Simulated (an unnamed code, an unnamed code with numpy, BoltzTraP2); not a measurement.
## CsLiBr2 (invented, alpha-NaFeO2 type): Seebeck coefficient, 600 K against p-type doping, fitted and tested on a withheld row

System: CsLiBr2 (invented, alpha-NaFeO2 type), 1 Li, 1 Cs and 2 Br in the cell, space group R-3m. Cell as run: a = 8.106, b = 8.106, c = 8.106 Å, angles 30.8, 30.8, 30.8°, 4 atoms. From the study “Carriers in CsLiBr2 (invented, alpha-NaFeO2 type)”.

Method: DFT PBEsol, scalar-relativistic, plane waves, PAW (unnamed code). Settings shared by all rows: cutoff 420 eV. At 300 K and 1e18 cm⁻³ the holes give a Lorenz number of 3.60e-8 V²/K², against 1.86e-8 for one parabolic band: non-parabolic or further bands raise it, and so does an edge that the interpolation resolves poorly, so the value is rough. Semilocal functionals usually give gaps that are too small, and light masses that are too light along with them. Spin–orbit coupling is left out, which can shift and split bands of the heavier elements. The structure was built on a prototype and is not known to exist; its stability against other structures was not tested.

Boltzmann transport in rigid bands with a constant relaxation time, without phonon drag. Mean of the diagonal.

Computed values, one withheld:

| p-type doping (cm⁻³) | Seebeck coefficient, 600 K (μV/K) |
| --- | --- |
| 1.000e17 | 1023.6 |
| 1.000e18 | 825.2 |
| 3.000e18 | 730.6 |
| 1.000e19 | 627.2 |
| 3.000e19 | 533.3 |
| 1.000e20 | ? |
| 3.000e20 | 343.1 |
| 1.000e21 | 251.1 |

Q: What Seebeck coefficient, 600 K should the row at p-type doping = 1.000e20 cm⁻³ hold? Fit a suitable law to the other rows.

**Law.** For a non-degenerate semiconductor the Seebeck coefficient moves by (k/e) ln 10 = 198 μV/K for each decade of carriers, a straight line in log10 n. Only rows with |S| over 200 μV/K (a picked bound, near the onset of degeneracy) and past any maximum of |S| are used. In symbols, S = c0 + c1 log10 n, with Seebeck coefficient, 600 K in μV/K.

**Fit.** Least squares on 7 rows: the means are 19.0616 for log10 n and 619.157 for the value; the sums about the means are Sxx = 11.656 and Sxy = -2258.02. So c1 = Sxy/Sxx = -193.721 and c0 = 619.157 − c1 × 19.0616 = 4311.78.

| p-type doping (cm⁻³) | log10 n | computed | fit | computed − fit |
| --- | --- | --- | --- | --- |
| 1.000e17 | 17 | 1023.6 | 1018.52 | 5.08 |
| 1.000e18 | 18 | 825.2 | 824.80 | 0.40 |
| 3.000e18 | 18.477 | 730.6 | 732.40 | -1.80 |
| 1.000e19 | 19 | 627.2 | 631.08 | -3.88 |
| 3.000e19 | 19.477 | 533.3 | 538.68 | -5.38 |
| 3.000e20 | 20.477 | 343.1 | 344.96 | -1.86 |
| 1.000e21 | 21 | 251.1 | 243.64 | 7.46 |

The slope is -194 μV/K a decade, 98 % of the non-degenerate 198.

**Prediction.** At p-type doping = 1.000e20 cm⁻³, log10 n = 20, so the law predicts 437.36 μV/K. The computed value is 432.0 μV/K, 5.36 below the prediction (1.2 % of it). The row lies between fitted rows, so this is an interpolation. The miss is about equal to the rms residual of the fit, 4.35.

Measured cost of this study's runs, whether or not they are used above (unnamed code, PBEsol, CsLiBr2, 4 atoms, k-mesh 6×6×6, cutoff 420 eV), all on 2 threads of Arm Neoverse V2, shared host:

| run | dense mesh | runs | wall time |
| --- | --- | --- | --- |
| SCF | – | 1 | 2.1 s |
| cell relaxation | – | 3 | 6.3 to 13 s each |
| SCF, dense-mesh levels and bands, from a saved state | 18×18×18 | 1 | 26 s |
| SCF and states at listed k-points, from a saved state | – | 3 | 2.8 to 11 s each |

[Hosts, paths, dates, database ids (printed as entryN), source tags and the programs' standing remarks are cut or masked in the printed files.]
